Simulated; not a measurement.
# The ZrSi2N4 monolayer between two gates

Aim: charge, voltage and capacitance of the ZrSi2N4 monolayer in a field-effect set-up.

Method: plane-wave DFT, PBE-D3(BJ), built-in PAW.

## Step 1: Set-up

The cell holds 7 atoms: 4 N, 2 Si and 1 Zr. Cell: a = 2.920 Å, b = 2.920 Å, c = 45.964 Å, α = 90.0°, β = 90.0°, γ = 120.0°. Vacuum lies along c.

As a file:

```xyz
7
Lattice="2.9200 0.0000 0.0000 -1.4600 2.5288 0.0000 0.0000 0.0000 45.9642" Properties=species:S:1:pos:R:3
N     0.0000    0.0000   19.2500
Si    0.0000    1.6859   19.7194
N     0.0000    1.6859   21.4694
Zr    0.0000    0.0000   22.9821
N     0.0000    1.6859   24.4947
Si    0.0000    1.6859   26.2447
N     0.0000    0.0000   26.7142
```

## Step 2: Relaxation

The starting cell is a guess, so the in-plane lattice and the atoms are relaxed first, with the slab cut off from its images along the normal.

input.yaml reads:

```yaml
crystal:
  lattice:
    - [2.92, 0.0, 0.0]
    - [-1.46, 2.5287941791, 0.0]
    - [0.0, 0.0, 45.9641524286]
  atoms:
    - { symbol: "N", position: [0.0, 0.0, 0.4188046332] }
    - { symbol: Si, position: [0.3333333333, 0.6666666667, 0.4290176418] }
    - { symbol: "N", position: [0.3333333333, 0.6666666667, 0.4670907903] }
    - { symbol: Zr, position: [0.0, 0.0, 0.5] }
    - { symbol: "N", position: [0.3333333333, 0.6666666667, 0.5329092097] }
    - { symbol: Si, position: [0.3333333333, 0.6666666667, 0.5709823582] }
    - { symbol: "N", position: [0.0, 0.0, 0.5811953668] }
  periodic: [true, true, false]
kpoints:
  mp_grid: { grid: [12, 12, 1] }
hamiltonian:
  xc: pbe
  dispersion: d3bj
scf:
  occupations: { method: fermi_dirac, width: 0.05 }
  convergence: { dr2_threshold: 1.0e-09 }
relax:
  f_tol: 0.004
  max_steps: 90
  cell: {}
output:
  write_potential: true
  write_density: true
  volumetric_format: npy
```

Run with:

```sh
$ dft run input.yaml --threads 8 --pin off --max-ram 16384MiB --backend cpu --events-out ev --progress --plain --runs-dir out
```

Numbers of over 12 decimals in the logs are rounded to 6 here.

The program printed:

```text
Warning: relax.cell: scf.convergence.dr2_threshold = 1e-9 eV is looser than the 2.2951074002e-10 eV advised for a relaxation that steers and ends on the stress (1e-10 eV for each atom of the cell: 7, times the square of relax.cell.stress_2d_tol = 0.05 N/m over 17.5 Å (the atoms' height at the walk's start and 5 Å past either face), 2.863e-2 GPa, over a crystal's default 0.05). What an SCF threshold leaves in a stress goes as its square root, and in the free energy as the threshold itself, and one threshold admits the most on a small cell: [figures from the program's tests cut] Set scf.convergence.dr2_threshold to 2.2951074002e-10 eV or tighter. [rest of the remark cut]
Engine: dft, x86_64-unknown-linux-gnu
Pseudopotentials: kind: paw
Pseudopotential: N, paw, valence charge 5, recommended cutoff 420 eV (normal), N.paw
Pseudopotential: Si, paw, valence charge 4, recommended cutoff 420 eV (normal), Si.paw
Pseudopotential: Zr, paw, valence charge 12, recommended cutoff 420 eV (normal), Zr.paw
Functional definition: PBE
  parameter kappa = 0.804
  parameter beta = 0.066725
  exchange = pbe_x(kappa = kappa, mu = beta*pi^2/3)
  correlation = pbe_c(beta = beta)
Crystal: 7 atoms, lattice volume = 339.403 Å³
Basis set: ecut = 420 eV, 6573 PW (Γ), exchange–correlation on 40×40×640 points (8 copies of the dense FFT grid, shifted against one another)
Bands: 27, of which v1, the nominal top of the filled ones, is band 20 counted from 1 (19 counted from 0)
Symmetry: 12 space group operations
Space group: P-6m2 (ITA 187), of the structure as read, at distance tolerance 7.0e-5 Å
k-points: 19 of 144 (time reversal used)
Non-local potential: N, projectors of the file, l = 0: 2, l = 1: 2, l = 2: 1
Non-local potential: Si, projectors of the file, l = 0: 2, l = 1: 2, l = 2: 2
Non-local potential: Zr, projectors of the file, l = 0: 3, l = 1: 2, l = 2: 2, l = 3: 2
PAW form: soft (Blöchl's): semilocal exchange-correlation on the pseudo side does not see the compensation charge
PAW one-centre angular grid: N, 110 points (default); XC on 64 Gauss nodes
PAW one-centre angular grid: Si, 110 points (default); XC on 64 Gauss nodes
PAW one-centre angular grid: Zr, 590 points (default); XC on 64 Gauss nodes
Initial density: superposition of atomic densities (neutral atoms: chi_scale 0, normalization atom), corrected by the library's trained network
Initial wavefunctions: pseudopotential atomic-orbital guess
Functional: x = pbe(κ = 0.804, μ = 0.219515), c = pbe(β = 0.066725)
SCF iter   1: F=—  HF=-6998.461380 eV  |F-HF|=—  |Δ(HF+E_count)|=         —  Δρ=5.66e-3  dr2=1.16e-1  ethr=1.77e-3  ⟨swp⟩=12.8  Hψ=4410  notcnv=0  defer=7
preconditioner: auto → LDOS  [insulator: Δε(μ)=0.227 eV  Ē_g=11.352 eV  σ=0.050 eV  W_gap=0.81  n_scr=26 (ndim 8)  ℏωp=11.4 eV  f_vac=0.759  D(μ)=0.28/eV (n_scr^D=4)  ε∞_Penn≈2.0  β→1.0]
SCF iter   2: F=—  HF=-6998.525734 eV  |F-HF|=—  |Δ(HF+E_count)|=   6.44e-2  Δρ=1.03e-2  dr2=6.05e-1  ethr=2.91e-4  ⟨swp⟩=4.8  Hψ=1478  notcnv=0  defer=33  recentre
SCF iter   3: F=—  HF=-6998.453091 eV  |F-HF|=—  |Δ(HF+E_count)|=   7.26e-2  Δρ=2.78e-3  dr2=3.14e-2  ethr=2.91e-4  ⟨swp⟩=3.9  Hψ=949  notcnv=0  defer=33
SCF iter   4: F=—  HF=-6998.452225 eV  |F-HF|=—  |Δ(HF+E_count)|=   8.66e-4  Δρ=5.28e-4  dr2=2.91e-3  ethr=7.84e-5  ⟨swp⟩=3.2  Hψ=1065  notcnv=0  defer=33
SCF iter   5: F=—  HF=-6998.452125 eV  |F-HF|=—  |Δ(HF+E_count)|=   9.97e-5  Δρ=2.25e-4  dr2=1.66e-4  ethr=7.26e-6  ⟨swp⟩=3.5  Hψ=1104  notcnv=0  defer=33
SCF iter   6: F=—  HF=-6998.452212 eV  |F-HF|=—  |Δ(HF+E_count)|=   8.69e-5  Δρ=8.59e-5  dr2=2.03e-5  ethr=4.15e-7  ⟨swp⟩=3.4  Hψ=1152  notcnv=0  defer=33
SCF iter   7: F=—  HF=-6998.452089 eV  |F-HF|=—  |Δ(HF+E_count)|=   1.23e-4  Δρ=3.25e-5  dr2=5.21e-6  ethr=5.07e-8  ⟨swp⟩=3.1  Hψ=1082  notcnv=0  defer=33
SCF iter   8: F=—  HF=-6998.452087 eV  |F-HF|=—  |Δ(HF+E_count)|=   2.57e-6  Δρ=8.50e-6  dr2=2.10e-7  ethr=1.30e-8  ⟨swp⟩=3.3  Hψ=929  notcnv=0  defer=33
SCF iter   9: F=—  HF=-6998.452143 eV  |F-HF|=—  |Δ(HF+E_count)|=   5.63e-5  Δρ=2.15e-6  dr2=1.22e-8  ethr=5.25e-10  ⟨swp⟩=3.8  Hψ=1274  notcnv=0  defer=33
SCF iter  10: F=—  HF=-6998.452143 eV  |F-HF|=—  |Δ(HF+E_count)|=   1.58e-8  Δρ=7.80e-7  dr2=1.68e-9  ethr=3.04e-11  ⟨swp⟩=3.6  Hψ=1174  notcnv=0  defer=33
SCF iter  11: F=-6998.452143 eV  HF=-6998.452143 eV  |F-HF|=1.16e-9  |Δ(HF+E_count)|=   4.45e-8  Δρ=2.49e-7  dr2=2.02e-10  ethr=2.50e-12  ⟨swp⟩=12.8  Hψ=4410  notcnv=0
SCF 1 converged in 11 iterations: F = -6998.452143 eV  dr2 = 2.02e-10
  greatest PAW one-centre occupation: 0.996 electrons in one spin orbital (limit 2), on the Zr atom at site 3 (counted from 0), in its partial waves of l = 0
relax step   1: F+E_penalty+E_count = -6998.45214305 eV  Δ(F+E_penalty+E_count) = +0.000e0 eV  max|allowed force component| = 3.462e0 eV/Å  Δτ_max = 0.0000 Å  P = +16.971 N/m  Ω = 339.403 Å³  fix = [c, alpha, beta]  reactions: c +0.000 N/m  (11 SCF iters, accepted)
Crystal: 7 atoms, lattice volume = 348.194 Å³
Basis set: ecut = 420 eV, 6681 PW (Γ), exchange–correlation on 40×40×640 points (8 copies of the dense FFT grid, shifted against one another)
Initial density: handed on by an earlier stage of this run
Initial wavefunctions: those handed on with the density
SCF iter   1: F=—  HF=-6999.936719 eV  |F-HF|=—  |Δ(HF+E_count)|=         —  Δρ=1.71e-2  dr2=1.31e0  ethr=3.10e-3  ⟨swp⟩=14.7  Hψ=3727  notcnv=0  defer=4
preconditioner: auto → Resta (q_TF=auto, 1.902 Å⁻¹)  ε∞=1.9  [insulator: Δε(μ)=0.895 eV  Ē_g=11.683 eV  σ=0.050 eV  W_gap=1.00  n_scr=26 (ndim 8)  ℏωp=11.3 eV  f_vac=0.772  D(μ)=0.00/eV (n_scr^D=0)  ε∞_Penn≈1.9  vacuum switching on, ρ_ref=9.9e-3 e/Å³]
SCF iter   2: F=—  HF=-6999.704406 eV  |F-HF|=—  |Δ(HF+E_count)|=   2.32e-1  Δρ=7.40e-3  dr2=3.71e-1  ethr=3.10e-3  ⟨swp⟩=4.9  Hψ=1280  notcnv=0  defer=24
SCF iter   3: F=—  HF=-6999.655420 eV  |F-HF|=—  |Δ(HF+E_count)|=   4.90e-2  Δρ=5.08e-3  dr2=8.06e-2  ethr=9.27e-4  ⟨swp⟩=5.5  Hψ=1368  notcnv=0  defer=25
SCF iter   4: F=—  HF=-6999.649146 eV  |F-HF|=—  |Δ(HF+E_count)|=   6.27e-3  Δρ=2.78e-3  dr2=1.98e-2  ethr=2.01e-4  ⟨swp⟩=4.2  Hψ=1207  notcnv=0  defer=25
SCF iter   5: F=—  HF=-6999.646572 eV  |F-HF|=—  |Δ(HF+E_count)|=   2.57e-3  Δρ=7.83e-4  dr2=1.35e-3  ethr=4.94e-5  ⟨swp⟩=3.1  Hψ=1116  notcnv=0  defer=25
SCF iter   6: F=—  HF=-6999.646785 eV  |F-HF|=—  |Δ(HF+E_count)|=   2.13e-4  Δρ=2.40e-4  dr2=1.49e-4  ethr=3.37e-6  ⟨swp⟩=3.4  Hψ=1161  notcnv=0  defer=25
SCF iter   7: F=—  HF=-6999.646813 eV  |F-HF|=—  |Δ(HF+E_count)|=   2.81e-5  Δρ=5.69e-5  dr2=6.37e-6  ethr=3.73e-7  ⟨swp⟩=3.2  Hψ=1057  notcnv=0  defer=25
[...]
relax step   5: F+E_penalty+E_count = -6999.84258942 eV  Δ(F+E_penalty+E_count) = -1.483e-3 eV  max|allowed force component| = 1.321e-2 eV/Å  Δτ_max = 0.0051 Å  P = -0.032 N/m  Ω = 364.711 Å³  energy of the carried Pulay correction = -1.566e-2 eV  fix = [c, alpha, beta]  reactions: c +0.000 N/m  (8 SCF iters, accepted)
relax step   6: F+E_penalty+E_count = -6999.84262583 eV  Δ(F+E_penalty+E_count) = -3.641e-5 eV  max|allowed force component| = 1.413e-4 eV/Å  Δτ_max = 0.0003 Å  P = -0.002 N/m  Ω = 364.663 Å³  energy of the carried Pulay correction = -1.563e-2 eV  fix = [c, alpha, beta]  reactions: c +0.000 N/m  (6 SCF iters, accepted)
relax step   7: F+E_penalty+E_count = -6999.86775989 eV  Δ(F+E_penalty+E_count) = -2.513e-2 eV  max|allowed force component| = 1.740e-3 eV/Å  Δτ_max = 0.0000 Å  P = +0.589 N/m  Ω = 364.663 Å³  fix = [c, alpha, beta]  reactions: c +0.000 N/m  stress off target by 5.89e-1 N/m on what of the cell is left free  SCF on the basis re-selected at this cell (its energy is not comparable with the rows above)  (7 SCF iters)
relax step   8: F+E_penalty+E_count = -6999.86761842 eV  Δ(F+E_penalty+E_count) = +1.415e-4 eV  max|allowed force component| = 2.457e-3 eV/Å  Δτ_max = 0.0020 Å  P = +0.046 N/m  Ω = 365.386 Å³  energy of the carried Pulay correction = -4.532e-4 eV  fix = [c, alpha, beta]  reactions: c +0.000 N/m  (8 SCF iters, accepted)
relax step   9: F+E_penalty+E_count = -6999.86808258 eV  Δ(F+E_penalty+E_count) = -4.642e-4 eV  max|allowed force component| = 2.463e-3 eV/Å  Δτ_max = 0.0000 Å  P = +0.050 N/m  Ω = 365.386 Å³  fix = [c, alpha, beta]  reactions: c +0.000 N/m  stress off target by 5.02e-2 N/m on what of the cell is left free  SCF on the basis re-selected at this cell (its energy is not comparable with the rows above)  (5 SCF iters)
relax step  10: F+E_penalty+E_count = -6999.86804515 eV  Δ(F+E_penalty+E_count) = +3.743e-5 eV  max|allowed force component| = 1.670e-5 eV/Å  Δτ_max = 0.0001 Å  P = +0.001 N/m  Ω = 365.451 Å³  energy of the carried Pulay correction = -3.994e-5 eV  fix = [c, alpha, beta]  reactions: c +0.000 N/m  (5 SCF iters, accepted)
iter 1 solved again at ethr=3.63e-7 eV; its pass at ethr=3.10e-3 eV (dr2=1.45e-4 eV) is discarded
SCF iter   1: F=—  HF=-6999.867881 eV  |F-HF|=—  |Δ(HF+E_count)|=         —  Δρ=2.51e-6  dr2=1.19e-8  ethr=3.63e-7  ⟨swp⟩=6.6  Hψ=7189  notcnv=0
eigensolver tolerance schedule: the retry pair's looser diagonalisation over-reported the residual by 12246.94 of it (diagonalisation noise at an unbounded share of the residual, at the tolerance the schedule requests for it); recorded, not acted on — ethr = c·dr2/N_el stays at c = 1.0e-1
preconditioner: auto → Resta (q_TF=auto, 1.887 Å⁻¹)  ε∞=1.9  [insulator: Δε(μ)=1.291 eV  Ē_g=11.603 eV  σ=0.050 eV  W_gap=1.00  n_scr=26 (ndim 8)  ℏωp=11.0 eV  f_vac=0.770  D(μ)=0.00/eV (n_scr^D=0)  ε∞_Penn≈1.9  vacuum switching on, ρ_ref=9.8e-3 e/Å³]
SCF iter   2: F=—  HF=-6999.868089 eV  |F-HF|=—  |Δ(HF+E_count)|=   2.09e-4  Δρ=1.59e-6  dr2=8.76e-9  ethr=2.96e-11  ⟨swp⟩=6.5  Hψ=2225  notcnv=0
SCF iter   3: F=—  HF=-6999.868089 eV  |F-HF|=—  |Δ(HF+E_count)|=   1.47e-9  Δρ=8.53e-7  dr2=1.26e-9  ethr=2.19e-11  ⟨swp⟩=2.9  Hψ=809  notcnv=0
SCF iter   4: F=-6999.868089 eV  HF=-6999.868089 eV  |F-HF|=1.14e-10  |Δ(HF+E_count)|=  9.09e-13  Δρ=6.09e-7  dr2=6.33e-10  ethr=2.50e-12  ⟨swp⟩=19.4  Hψ=5064  notcnv=0
SCF 11 converged in 4 iterations: F = -6999.868089 eV  dr2 = 6.33e-10
relax step  11: F+E_penalty+E_count = -6999.86808945 eV  Δ(F+E_penalty+E_count) = -4.430e-5 eV  max|allowed force component| = 5.098e-5 eV/Å  Δτ_max = 0.0000 Å  P = +0.001 N/m  Ω = 365.451 Å³  fix = [c, alpha, beta]  reactions: c +0.000 N/m  stress off target by 1.00e-3 N/m on what of the cell is left free  SCF on the basis re-selected at this cell (its energy is not comparable with the rows above)  (4 SCF iters)
basis re-selected at this cell: Δ(F+E_penalty+E_count) = -4.430e-5 eV, ΔP = +0.000 N/m vs the last step (what re-selecting the basis moved, of the pressure what is left beyond the Pulay correction that the steps carried, after the strain that the cell walked since its last selection, with what the two solves' SCF thresholds leave and, on support functions, any second-order correction that the steps lacked; it is no m [...]
WARN: The output density's exchange-correlation potential varies sharply where the density is thin. Do not read a vacuum level from v_tot or v_xc, or from such a field of the output density. On a cell that repeats whose density bears no net charge and no dipole along the vacuum's axis use v_es (v_loc + v_h of the components); under efield.dipole_correction with no amplitude use v_es + v_field, which holds any externa [...]
SCF converged after 4 iterations
Free energy (F): -6999.868089 eV
Harris-Foulkes:  -6999.868089 eV  (|F-HF|=1.14e-10)
Internal energy: -6999.868089 eV  (E = F + TS)
E sigma→0 (E₀):  -6999.868089 eV
Entropy (-TS):   -0.000001 eV (-0.000 meV/atom)
Fermi energy:    -5.618454 eV
--- Per-component energies (eV) ---
  E_band       = -706.261669
  E_kinetic    = 959.077733
  E_local      = -161844.066350  (includes V_loc(G=0)·N_el)
  E_nonlocal   = 306.081655
  E_hartree    = 80316.511182
  E_xc         = -518.876725
  E_vxc        = -598.734168  (∫ρ·V_xc dr)
  E_paw        = -4488.644579  (= ΣΔE_a)
  E_vpaw       = -161.642513  (= ΣTr[D̂ρ^β])
  E_aug_tail   = 0.000429  (compensation charges beyond the density's cutoff)
  E_ewald      = 78271.779866
  E_disp       = -1.731301  (pairwise vdW)
  E_smearing   = -0.000001  (= −TS)
  E_closure    = 0.000000  (closes the sum)
  Σ components = -6999.868089   (vs F -6999.868089, Δ=0.00e0)
--- Forces (eV/Å), atoms counted from 1 ---
  atom   1  N     -0.00000000     0.00000000     0.00001042
  atom   2  Si     0.00000000     0.00000000     0.00001942
  atom   3  N     -0.00000000    -0.00000000    -0.00005098
  atom   4  Zr     0.00000000    -0.00000000     0.00000000
  atom   5  N     -0.00000000    -0.00000000     0.00005098
  atom   6  Si     0.00000000     0.00000000    -0.00001942
  atom   7  N      0.00000000    -0.00000000    -0.00001042
  max |Σ_I F_I| component: 1.48e-16 eV/Å
--- 2D stress c σ (N/m, compression-positive) ---
        0.001002       0.000000       0.000000
        0.000000       0.001002       0.000000
        0.000000       0.000000       0.000000
  P = ½ c Tr σ = 0.0010 N/m
--- Band table (eV; the first three rows and the last of 19) ---
  k-point 0: bands = [... 16 lower, -8.4557, -7.2998, -7.2813, -7.2813, -4.1071, -2.2309, -1.9791, -1.3085, ... 3 higher]
  k-point 1: bands = [... 16 lower, -8.3394, -7.4717, -7.3907, -7.1143, -4.0613, -2.2157, -1.9966, -1.2654, ... 3 higher]
  k-point 2: bands = [... 16 lower, -8.0209, -7.6726, -7.6694, -7.1285, -4.3550, -2.0869, -1.6614, -1.1271, ... 3 higher]
  k-point 18: bands = [... 16 lower, -8.9584, -8.6657, -6.9490, -6.1970, -4.3583, -1.5370, -0.8491, 0.4125, ... 3 higher]
  the weakly bound empty levels are not read free of the cell's end (no_gap_told)
--- Relaxed structure (8 steps of the walk, 8 accepted, 3 SCFs on fresh bases) ---
  F+E_penalty+E_count = -6999.86808945 eV   max|allowed force component| = 5.098e-5 eV/Å   (the final SCF, on the basis selected at the relaxed cell)
  cell:  # Å, volume = 365.4505 Å³
    - [3.029977, 0, 0.0]
    - [-1.514989, 2.624037, 0.0]
    - [0.0, 0.0, 45.9641524286]
  atoms:
    - { symbol: N, position: [1.0573552618555e-17, -5.135725556199063e-17, 0.424357] }
    - { symbol: Si, position: [0.333333, 0.666667, 0.434753] }
    - { symbol: N, position: [0.333333, 0.666667, 0.472543] }
    - { symbol: Zr, position: [1.0573552618555e-17, -5.135725556199063e-17, 0.5] }
    - { symbol: N, position: [0.333333, 0.666667, 0.527457] }
    - { symbol: Si, position: [0.333333, 0.666667, 0.565247] }
    - { symbol: N, position: [1.0573552618555e-17, -5.135725556199063e-17, 0.575643] }
```

Wall time 28 s (8 threads of AMD EPYC 7B13 (Zen 3), shared host); peak memory 1.1 GiB; 3.2 min of CPU time.

The steps of the relaxation:

```tsv
step	energy less that of the first step (eV)	largest force component (eV/Å)	volume (Å³)
1	0.0000	3.4622	339.40
2	-1.1945	0.8549	348.19
3	-1.3735	0.6773	362.06
4	-1.3890	0.2122	364.66
5	-1.3904	0.0132	364.71
6	-1.3905	0.0001	364.66
7*	-1.4156	0.0017	364.66
8	-1.4155	0.0025	365.39
9*	-1.4159	0.0025	365.39
10	-1.4159	0.0000	365.45
11*	-1.4159	0.0001	365.45
```

Relaxation steps marked * repeat the geometry before them on a plane-wave basis chosen anew for their cell, so energy and pressure can jump there.

Forces are held to the 12 operations that the run works with; a distortion that breaks them can't arise in this run.

```tsv
cell as run	before	after	change
a (Å)	2.920	3.030	+3.8 %
b (Å)	2.920	3.030	+3.8 %
```

The atoms that moved most (Å, along periodic axes as changes of fractional coordinates times the final cell, across vacuum about the mean position):

```tsv
atom	dx	dy	dz	length
Si6	0.000	0.000	-0.264	0.264
Si2	0.000	0.000	0.264	0.264
N1	0.000	0.000	0.255	0.255
N7	0.000	0.000	-0.255	0.255
N5	0.000	0.000	-0.251	0.251
N3	0.000	0.000	0.251	0.251
```

The relaxed structure:

```xyz
7
Lattice="3.0300 0.0000 0.0000 -1.5150 2.6240 0.0000 0.0000 0.0000 45.9642" Properties=species:S:1:pos:R:3
N     0.0000    0.0000   19.5052
Si    0.0000    1.7494   19.9831
N     0.0000    1.7494   21.7200
Zr    0.0000    0.0000   22.9821
N     0.0000    1.7494   24.2441
Si    0.0000    1.7494   25.9811
N     0.0000    0.0000   26.4589
```

The lattice constant a goes from 2.920 to 3.030 Å.

(Continued in part 2 of 3.)

[Logs are printed without paths, hosts, clocks, repeated set-up lines and the standing remarks that a program may print on its own settings, such as how far it seeks lower states.]

[Hosts, paths, dates, database ids (printed as entryN), source tags and the programs' standing remarks are cut or masked in the printed files.]

[Maps of the electrostatic potential energy from the program leave out the sawtooth potential of an applied field or a dipole correction, so their vacuum need not be flat; planar profiles and work functions include it.]
